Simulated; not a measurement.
## Phonons of BaTiO3 (P4mm) against volume

Aim: how do the optical modes of BaTiO3 (P4mm) move with volume?

Method: DFT LDA, scalar-relativistic, plane waves, PAW; PAW set soft_1.

The database entry behind the starting cell differs from later determinations by our own check (c/a about 0.6 % short), so it need not match the best structure at ambient conditions.

### 1. The structure

It takes space group P4mm (No. 99, tetragonal). Conventional cell: a = 4.000 Å, b = 4.000 Å, c = 4.018 Å, α = 90.00°, β = 90.00°, γ = 90.00°. O has 2 Ti at 1.89 to 2.13 Å and 4 Ba at 2.83 Å nearest. O has 2 Ti at 2.00 Å and 4 Ba at 2.79 to 2.88 Å nearest. Nearest to Ti lie 6 O at 1.89 to 2.13 Å. Nearest to Ba lie 12 O at 2.79 to 2.88 Å. Farther neighbours and most contacts between anions are not listed.

### 2. A rough relaxation first

A rough relaxation comes first, because large forces or stress need no tight tolerances yet.

input.yaml

```yaml
crystal:
  lattice:
    - [3.9998, 0.0, 0.0]
    - [0.0, 3.9998, 0.0]
    - [0.0, 0.0, 4.018]
  atoms:
    - { symbol: O, position: [0.5, 0.5, 0.019] }
    - { symbol: O, position: [0.5, 0.0, 0.517] }
    - { symbol: O, position: [0.0, 0.5, 0.517] }
    - { symbol: Ti, position: [0.5, 0.5, 0.49] }
    - { symbol: Ba, position: [0.0, 0.0, 0.0] }
kpoints:
  mp_grid: { grid: [6, 6, 6] }
hamiltonian:
  xc: lda
  pseudopotentials: { kind: paw, paw: { folder: soft_1 }, xc_functional: pbe }
scf:
  occupations: { method: gaussian, width: 0.1 }
output:
  forces: true
  stress: true
  eigenvalues: true
relax:
  adjacent_minimum: "off"
  f_tol: 0.05
  max_steps: 80
  cell: { stress_tol: 0.5 }
```

Run with:

```bash
dft run input.yaml --threads 4 --pin off --max-ram 16384MiB --backend cpu --events-out ev --progress --plain --runs-dir out
```

Numbers of over 12 decimals in the logs are rounded to 6 here.

The program printed:

```text
The last accepted step is kept in <dir> (removed where the run ends without a failure and the disk answers)
Engine: dft, aarch64-unknown-linux-gnu
Pseudopotentials: kind: paw
Pseudopotential: O, paw, valence charge 6, recommended cutoff 420 eV (normal), soft_1/O.paw
Pseudopotential: Ti, paw, valence charge 12, recommended cutoff 420 eV (normal), soft_1/Ti.paw
[...]
cell:  # Å, volume = 61.3637 Å³
    - [3.927374, 0, -1.3691709813937192e-17]
    - [0, 3.927374, 0]
    - [-1.3754010208610343e-17, 0, 3.978390]
  atoms:
    - { symbol: O, position: [0.5, 0.5, 0.022631] }
    - { symbol: O, position: [0.5, 0, 0.515466] }
    - { symbol: O, position: [-2.993016046901861e-19, 0.5, 0.515466] }
    - { symbol: Ti, position: [0.5, 0.5, 0.488502] }
    - { symbol: Ba, position: [1.8223853325244947e-19, 0, 0.000933728] }
[key lines of the parts left out:]
SCF converged after 6 iterations
Free energy (F): -9904.638214 eV
Fermi energy:    11.510120 eV
P = ⅓ Tr σ = -0.1563 GPa (-1.563 kbar)
```

Elapsed: 20 s, on 4 threads of Arm Neoverse V1, shared host; peak memory 0.44 GiB; 76 s of CPU time.

Relaxation path:

```csv
step,energy less that of the first step (eV),largest force component (eV/Å),pressure (GPa),volume (Å³)
1,0.0000,0.4241,-8.53,64.28
2,-0.0952,0.0885,1.00,60.94
3,-0.0954,0.0800,-0.05,61.30
4,-0.0958,0.0384,-0.13,61.32
5,-0.0960,0.0343,-0.01,61.28
6,-0.0961,0.0371,0.06,61.27
7,-0.0962,0.0348,0.10,61.28
8,-0.0962,0.0185,0.11,61.32
9,-0.0961,0.0075,0.04,61.36
10*,-0.0881,0.0078,-0.16,61.36
```

Relaxation steps marked * repeat the geometry before them on a plane-wave basis chosen anew for their cell, so energy and pressure can jump there.

The run keeps the 8 symmetry operations that it works with, so distortions that break them were not tested.

```csv
"conventional cell, symmetrised",before,after,change
a (Å),4.000,3.927,-1.8 %
b (Å),4.000,3.927,-1.8 %
c (Å),4.018,3.978,-1.0 %
volume (Å³/atom),12.86,12.27,-4.5 %
```

The atoms that moved most (Å, as changes of fractional coordinates times the final cell):

```csv
atom,dx,dy,dz,length
O1,0.000,0.000,0.014,0.014
O2,0.000,0.000,-0.006,0.006
O3,0.000,0.000,-0.006,0.006
Ti4,0.000,0.000,-0.006,0.006
```

The relaxed structure:

```cif
data_structure
_symmetry_space_group_name_H-M 'P 1'
_symmetry_Int_Tables_number 1
_cell_length_a 3.9274
_cell_length_b 3.9274
_cell_length_c 3.9784
_cell_angle_alpha 90.000
_cell_angle_beta 90.000
_cell_angle_gamma 90.000
_cell_volume 61.36
loop_
_atom_site_label
_atom_site_type_symbol
_atom_site_fract_x
_atom_site_fract_y
_atom_site_fract_z
_atom_site_occupancy
O1 O 0.50000 0.50000 0.02263 1
O2 O 0.50000 0.00000 0.51547 1
O3 O 0.00000 0.50000 0.51547 1
Ti4 Ti 0.50000 0.50000 0.48850 1
Ba5 Ba 0.00000 0.00000 0.00093 1
```

Numbers from this step:

| Property | Result |
| --- | --- |
| pressure | -0.1563 GPa |
| gap on the k-mesh | 1.851 eV |
| volume per atom | 12.27 Å³ |

In this step the volume went from 12.86 to 12.27 Å³/atom.

### 3. Bringing the structure to rest

Harmonic phonons are second derivatives at a point where the forces vanish, and they are wanted at zero stress, so atoms and cell are relaxed first.

input.yaml

```yaml
crystal:
  lattice:
    - [3.9273737303, 0.0, 0.0]
    - [0.0, 3.9273737303, 0.0]
    - [0.0, 0.0, 3.9783895764]
  atoms:
    - { symbol: O, position: [0.5, 0.5, 0.0226313522] }
    - { symbol: O, position: [0.5, 0.0, 0.5154664812] }
    - { symbol: O, position: [0.0, 0.5, 0.5154664812] }
    - { symbol: Ti, position: [0.5, 0.5, 0.4885019576] }
    - { symbol: Ba, position: [0.0, 0.0, 0.0009337278] }
kpoints:
  mp_grid: { grid: [8, 8, 8] }
hamiltonian:
  xc: lda
  pseudopotentials: { kind: paw, paw: { folder: soft_1 }, xc_functional: pbe }
scf:
  occupations: { method: gaussian, width: 0.02 }
output:
  forces: true
  stress: true
  eigenvalues: true
  write_density: true
  write_potential: true
  elf: true
  volumetric_format: npy
relax:
  adjacent_minimum: "off"
  f_tol: 0.005
  max_steps: 80
  cell: { stress_tol: 0.05 }
```

The program printed:

```text
[...]
Crystal: 5 atoms, lattice volume = 61.364 Å³
Basis set: ecut = 420 eV, 1213 PW (Γ)
Bands: 25, of which v1, the nominal top of the filled ones, is band 20 counted from 1 (19 counted from 0)
Symmetry: 8 space group operations
[...]
k-points: 75 of 512 (time reversal used)
[...]
SCF iter   1: F=—  HF=-9905.108153 eV  |F-HF|=—  |Δ(HF+E_count)|=         —  Δρ=5.43e-2  dr2=1.88e0  ethr=3.10e-3  ⟨swp⟩=8.2  Hψ=9648  notcnv=0
[...]
SCF iter   7: F=-9904.638351 eV  HF=-9904.638351 eV  |F-HF|=4.18e-8  |Δ(HF+E_count)|=   3.19e-7  Δρ=1.10e-5  dr2=6.83e-8  ethr=2.50e-10  ⟨swp⟩=13.1  Hψ=14345  notcnv=0
SCF 1 converged in 7 iterations: F = -9904.638351 eV  dr2 = 6.83e-8
[...]
relax step   1: F+E_penalty+E_count = -9904.63835088 eV  Δ(F+E_penalty+E_count) = +0.000e0 eV  max|allowed force component| = 8.491e-3 eV/Å  Δτ_max = 0.0000 Å  P = -0.155 GPa  Ω = 61.364 Å³  (7 SCF iters, dr2 threshold 1.00e-7 eV, accepted)
Crystal: 5 atoms, lattice volume = 61.304 Å³
[...]
SCF iter   6: F=-9904.638593 eV  HF=-9904.638593 eV  |F-HF|=7.28e-12  |Δ(HF+E_count)|=  7.46e-11  Δρ=1.75e-7  dr2=1.57e-11  ethr=1.00e-12  ⟨swp⟩=4.3  Hψ=9179  notcnv=0
SCF 2 converged in 6 iterations: F = -9904.638593 eV  dr2 = 1.57e-11
relax step   2: F+E_penalty+E_count = -9904.63859338 eV  Δ(F+E_penalty+E_count) = -2.425e-4 eV  max|allowed force component| = 9.543e-3 eV/Å  Δτ_max = 0.0009 Å  P = +0.022 GPa  Ω = 61.304 Å³  energy of the carried Pulay correction = +2.089e-4 eV  (6 SCF iters, accepted)
Crystal: 5 atoms, lattice volume = 61.308 Å³
[...]
SCF iter   6: F=-9904.638581 eV  HF=-9904.638581 eV  |F-HF|=0.00e0  |Δ(HF+E_count)|=  1.82e-12  Δρ=1.06e-7  dr2=5.76e-12  ethr=1.00e-12  ⟨swp⟩=4.8  Hψ=8261  notcnv=0
SCF 3 converged in 6 iterations: F = -9904.638581 eV  dr2 = 5.76e-12
relax step   3: F+E_penalty+E_count = -9904.63858093 eV  Δ(F+E_penalty+E_count) = +1.245e-5 eV  max|allowed force component| = 7.037e-3 eV/Å  Δτ_max = 0.0009 Å  P = +0.011 GPa  Ω = 61.308 Å³  energy of the carried Pulay correction = +1.964e-4 eV  (6 SCF iters, accepted)
[...]
relax step   4: F+E_penalty+E_count = -9904.63857581 eV  Δ(F+E_penalty+E_count) = +5.120e-6 eV  max|allowed force component| = 6.568e-3 eV/Å  Δτ_max = 0.0005 Å  P = +0.000 GPa  Ω = 61.310 Å³  energy of the carried Pulay correction = +1.883e-4 eV  (6 SCF iters, accepted)
[...]
relax step   5: F+E_penalty+E_count = -9904.63857824 eV  Δ(F+E_penalty+E_count) = -2.433e-6 eV  max|allowed force component| = 7.382e-3 eV/Å  Δτ_max = 0.0003 Å  P = -0.005 GPa  Ω = 61.310 Å³  energy of the carried Pulay correction = +1.888e-4 eV  (6 SCF iters, accepted)
[...]
relax step   6: F+E_penalty+E_count = -9904.63863751 eV  Δ(F+E_penalty+E_count) = -5.926e-5 eV  max|allowed force component| = 1.948e-3 eV/Å  Δτ_max = 0.0015 Å  P = -0.004 GPa  Ω = 61.295 Å³  energy of the carried Pulay correction = +2.397e-4 eV  (6 SCF iters, accepted)
[...]
SCF iter   8: F=-9904.638436 eV  HF=-9904.638436 eV  |F-HF|=5.46e-12  |Δ(HF+E_count)|=  3.64e-12  Δρ=1.83e-10  dr2=2.30e-17  ethr=1.00e-12  ⟨swp⟩=1.7  Hψ=4358  notcnv=0
SCF 7 converged in 8 iterations: F = -9904.638436 eV  dr2 = 2.30e-17
relax step   7: F+E_penalty+E_count = -9904.63843570 eV  Δ(F+E_penalty+E_count) = +2.018e-4 eV  max|allowed force component| = 1.940e-3 eV/Å  Δτ_max = 0.0000 Å  P = -0.010 GPa  Ω = 61.295 Å³  stress off target by 2.09e-2 GPa  SCF on the basis re-selected at this cell (its energy is not comparable with the rows above)  (8 SCF iters)
[...]
SCF converged after 8 iterations
Free energy (F): -9904.638436 eV
[...]
Internal energy: -9904.638436 eV  (E = F + TS)
E sigma→0 (E₀):  -9904.638436 eV
Fermi energy:    11.522927 eV
[...]
--- Forces (eV/Å), atoms counted from 1 ---
  atom   1  O     -0.00000000    -0.00000000     0.00193572
  atom   2  O      0.00000000    -0.00000000    -0.00067447
  atom   3  O     -0.00000000     0.00000000    -0.00067447
  atom   4  Ti    -0.00000000    -0.00000000    -0.00094276
  atom   5  Ba     0.00000000    -0.00000000     0.00033284
  max |Σ_I F_I| component: 2.31e-5 eV/Å
--- Stress (GPa, compression-positive) ---
       -0.004514      -0.000000      -0.000000
       -0.000000      -0.004514      -0.000000
       -0.000000      -0.000000      -0.020892
  P = ⅓ Tr σ = -0.0100 GPa (-0.100 kbar)
--- Band table (eV; the first three rows and the last of 75) ---
  k-point 0: bands = [... 16 lower, 9.3133, 10.3407, 10.3581, 10.3581, 12.4489, 12.6967, 12.6967, 15.0345, ... 1 higher]
  k-point 1: bands = [... 16 lower, 9.1739, 9.9812, 10.2879, 10.2879, 12.4689, 12.9771, 12.9771, 15.0358, ... 1 higher]
  k-point 2: bands = [... 16 lower, 8.8717, 9.3109, 10.1281, 10.1281, 12.5182, 13.5866, 13.5866, 15.0378, ... 1 higher]
  k-point 74: bands = [... 16 lower, 8.2378, 10.4691, 10.4691, 10.5969, 15.0813, 15.0813, 15.1093, 17.4214, ... 1 higher]
--- Relaxed structure (6 steps of the walk, 6 accepted, 1 SCFs on fresh bases) ---
[...]
cell:  # Å, volume = 61.2952 Å³
    - [3.926985, 0, 0]
    - [0, 3.926985, 0.0]
    - [0, 0.0, 3.974734]
  atoms:
    - { symbol: O, position: [0.500000, 0.500000, 0.022100] }
    - { symbol: O, position: [0.500000, 0, 0.515471] }
    - { symbol: O, position: [0, 0.500000, 0.515471] }
    - { symbol: Ti, position: [0.500000, 0.500000, 0.488895] }
    - { symbol: Ba, position: [0, 0, 0.0010629] }
```

Wall time 27 s (4 threads); peak memory 0.49 GiB; 1.8 min of CPU time.

Little changed from the start: no atom moved by 0.005 Å and no cell edge by 0.1 %.

Numbers from this step:

```
pressure          : -0.009973 GPa
gap on the k-mesh : 1.852 eV
volume per atom   : 12.26 Å³
```

Valence density in the ac plane at fractional y = 0.500, with atoms of O and Ti within 0.2 Å of it. It is the smooth field of the valence electrons, not physical close to the nuclei.

Values in e/Å³, 14 rows by 14 columns, each cell a mean:
```
 0  0  0  0  1  2  4  5  3  1  0  0  0  0
 0  0  0  0  0  1  2  2  1  1  0  0  0  0
 0  0  0  0  0  0  1  1  1  0  0  0  0  0
 1  1  0  0  0  0  1  1  0  0  0  0  0  1
 2  2  1  0  0  1  2  3  2  1  0  0  1  2
 6  4  2  1  1  3  6  8  5  2  1  1  2  5
 8  6  2  1  1  5  9 11  8  3  1  1  3  6
 5  4  1  1  1  4  8 10  7  3  1  1  2  4
 2  2  1  0  1  2  4  6  4  1  0  0  1  2
 1  0  0  0  0  1  1  2  1  0  0  0  0  0
 0  0  0  0  0  1  1  1  1  0  0  0  0  0
 0  0  0  0  0  1  2  3  2  1  0  0  0  0
 0  0  0  0  1  2  5  7  4  2  0  0  0  0
 0  0  0  0  1  3  6  8  5  2  1  0  0  0
```
Columns run along a (3.9 Å), rows up along c (4.0 Å). Atoms in or near the plane, at fractional coordinates: O at (0.50, 0.02), O at (0.00, 0.52), Ti at (0.50, 0.49).

Electrostatic potential energy in the ac plane at fractional y = 0.500, with atoms of O and Ti within 0.2 Å of it. With pseudopotentials it is smooth inside the atoms' cores, unlike the true potential.

Values in eV, 14 rows by 14 columns, each cell a mean:
```
 14  15  15  15  13  -7 -22 -27 -20   1  14  15  15  14
 15  15  15  15  14   8  -4  -9  -1  11  15  15  15  15
 15  15  15  15  13  11   9   8   9  12  14  15  15  15
 11  13  14  13  10   5  -1  -3   0   7  11  14  14  12
-13  -5   9  11   3 -11 -20 -22 -18  -6   6  11   5  -8
-29 -24  -5   6  -7 -24 -30 -31 -29 -20  -2   6 -13 -26
-33 -28 -11   3 -12 -28 -32 -33 -32 -24  -7   3 -18 -31
-28 -22  -3   5 -11 -27 -32 -33 -31 -23  -5   6 -10 -23
-10  -3   9   9  -3 -20 -28 -29 -27 -15   1  10   6  -6
 13  14  14  12   7  -4 -12 -15 -11   0   9  13  14  14
 15  15  15  14  12   8   2  -2   3   9  13  14  15  15
 15  15  15  15  13   3 -13 -18 -10   8  14  15  15  15
 14  15  15  15  11 -13 -27 -31 -25  -4  14  15  15  14
 14  14  15  15   9 -17 -31 -33 -28  -8  13  15  15  14
```
Columns run along a (3.9 Å; values clipped at the 3rd and 97th percentile), rows up along c (4.0 Å). Atoms in or near the plane, at fractional coordinates: O at (0.50, 0.02), O at (0.00, 0.52), Ti at (0.50, 0.49).

ELF in the ac plane at fractional y = 0.500, with atoms of O and Ti within 0.2 Å of it. It is the smooth field of the valence electrons, not physical close to the nuclei.

Ten even steps from '_' (0.01) to '@' (0.82), each cell a mean:
```
______--%%@@@@%%@@@@##::____
______::++@@@@@@@@%%==..____
==--....::==++++++--....::==
%%%%++::__..::::..____--**%%
@@@@%%==..--**##**::..++@@@@
**%%@@==::##@@@@@@**::**@@%%
--##@@====%%%%##%%##--**@@**
##@@@@==--%%%%%%@@##::++@@%%
@@@@%%--::**%%%%%%==..==@@@@
%%##==....::--==--..__::++##
--::....::==++++++==::....--
______::**@@@@@@@@%%++..____
____..==%%@@##**%%@@##--____
____..++@@@@**==##@@%%--____
```
Columns run along a (3.9 Å), rows up along c (4.0 Å). Atoms in or near the plane, at fractional coordinates: O at (0.50, 0.02), O at (0.00, 0.52), Ti at (0.50, 0.49).

In this step the volume went from 12.27 to 12.26 Å³/atom.

### 4. Tight relaxation

Phonons need small forces and stress, so the relaxation is finished with tight tolerances on 8×8×8 k points.

input.yaml

```yaml
crystal:
  lattice:
    - [3.9269851605, 0.0, 0.0]
    - [0.0, 3.9269851605, 0.0]
    - [0.0, 0.0, 3.9747338437]
  atoms:
    - { symbol: O, position: [0.5, 0.5, 0.022099913] }
    - { symbol: O, position: [0.5, 0.0, 0.515471205] }
    - { symbol: O, position: [0.0, 0.5, 0.515471205] }
    - { symbol: Ti, position: [0.5, 0.5, 0.4888947748] }
    - { symbol: Ba, position: [0.0, 0.0, 0.0010629022] }
kpoints:
  mp_grid: { grid: [8, 8, 8] }
hamiltonian:
  xc: lda
  pseudopotentials: { kind: paw, paw: { folder: soft_1 }, xc_functional: pbe }
scf:
  occupations: { method: fixed }
output:
  forces: true
  stress: true
  eigenvalues: true
relax:
  adjacent_minimum: "off"
  f_tol: 0.001
  max_steps: 60
  cell: { stress_tol: 0.01 }
```

The program printed:

```text
[...]
Crystal: 5 atoms, lattice volume = 61.295 Å³
Basis set: ecut = 420 eV, 1213 PW (Γ)
Bands: 25, of which v1, the nominal top of the filled ones, is band 20 counted from 1 (19 counted from 0)
Symmetry: 8 space group operations
[...]
k-points: 75 of 512 (time reversal used)
[...]
--- Relaxed structure (2 steps of the walk, 2 accepted, 1 SCFs on fresh bases) ---
[...]
cell:  # Å, volume = 61.2921 Å³
    - [3.926971, 0.0, 0]
    - [0.0, 3.926971, 0.0]
    - [0, 0.0, 3.974562]
  atoms:
    - { symbol: O, position: [0.5, 0.5, 0.022104] }
    - { symbol: O, position: [0.5, 0.0, 0.515455] }
    - { symbol: O, position: [0, 0.5, 0.515455] }
    - { symbol: Ti, position: [0.5, 0.5, 0.488898] }
    - { symbol: Ba, position: [0, 0.0, 0.00108765] }
[key lines of the parts left out:]
SCF converged after 6 iterations
Free energy (F): -9904.638440 eV
Fermi energy:    10.597625 eV
P = ⅓ Tr σ = -0.0001 GPa (-0.001 kbar)
```

Run time: 12 s. Hardware: 4 threads; peak memory 0.48 GiB; 47 s of CPU time.

Little changed from the start: no atom moved by 0.005 Å and no cell edge by 0.1 %.

Numbers from this step:

```yaml
pressure: -7.61e-5 GPa
```

The largest force component left is 0.57 meV/Å and the pressure is 0.000 GPa, within the tolerances set. The cell now holds 12.26 Å³/atom.

(Part 1 of 3 ends here.)

[Logs are printed without paths, hosts, clocks, repeated set-up lines and the standing remarks that a program may print on its own settings, such as how far it seeks lower states.]

[Hosts, paths, dates, database ids (printed as entryN), source tags and the programs' standing remarks are cut or masked in the printed files.]
